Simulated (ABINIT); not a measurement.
An input for ABINIT 10.8.3 (AlGaP2 (zincblende [001] superlattice) (P-4m2)):

The structure was built from a prototype and need not be the compound's stable phase.

```
acell 3*1.0 Angstrom
rprim 
  3.830688026616 0.000000000000 0.000000000000
  0.000000000000 3.830688026616 0.000000000000
  0.000000000000 0.000000000000 10.811721954757
ntypat 3
znucl 31 15 13
natom 8
typat 1 2 1 2 3 2 3 2
xred 
  -0.000000000000 0.000000000000 0.063441387724
  0.500000000000 0.000000000000 0.187500000000
  0.500000000000 0.500000000000 0.311558612276
  -0.000000000000 0.500000000000 0.436103697688
  -0.000000000000 0.000000000000 0.561612115220
  0.500000000000 0.000000000000 0.687500000000
  0.500000000000 0.500000000000 0.813387884780
  -0.000000000000 0.500000000000 0.938896302312
pp_dirpath "pseudos"
pseudos "Ga.upf, P.upf, Al.upf"
ecut 45
ngkpt 4 4 1
nshiftk 1
shiftk 0 0 0
kptopt 1
chksymbreak 0
iscf -2
irdden 1
istwfk *1
nband 144
nbdbuf 12
tolwfr 1e-09
nstep 60
prtvol 0
indata_prefix "in"
outdata_prefix "out"
tmpdata_prefix "tmp"
```

```sh
OMP_NUM_THREADS=1 mpirun -n 4 abinit run.abi > log
```

Estimate wall time and host memory on 4 MPI ranks of Intel Xeon Platinum 8488C (Sapphire Rapids), shared host.

It took 3.3 min; on shared hardware allow 98 s to 6.5 min. Peak host memory was 0.61 GiB.

[Paths, hosts, dates, memory and timing lines, banners, echoed tables and standing remarks are left out of the program output.]

[Logs are printed without paths, hosts, clocks, repeated set-up lines and the standing remarks that a program may print on its own settings, such as how far it seeks lower states.]

[Runs of the session that timed out or met a known fault of the program may be left out.]

[Hosts, paths, dates, database ids (printed as entryN), source tags and the programs' standing remarks are cut or masked in the printed files.]

[G0W0 gaps are taken among the corrected bands and points alone; a level outside them can change the order at an edge.]

[Where the unnamed code stands beside ABINIT at settings called matched, ABINIT's density can come from a denser mesh and the files from another edition; pairs whose starting gaps differed by over 0.03 eV were left out, so agreement reads better than it is.]
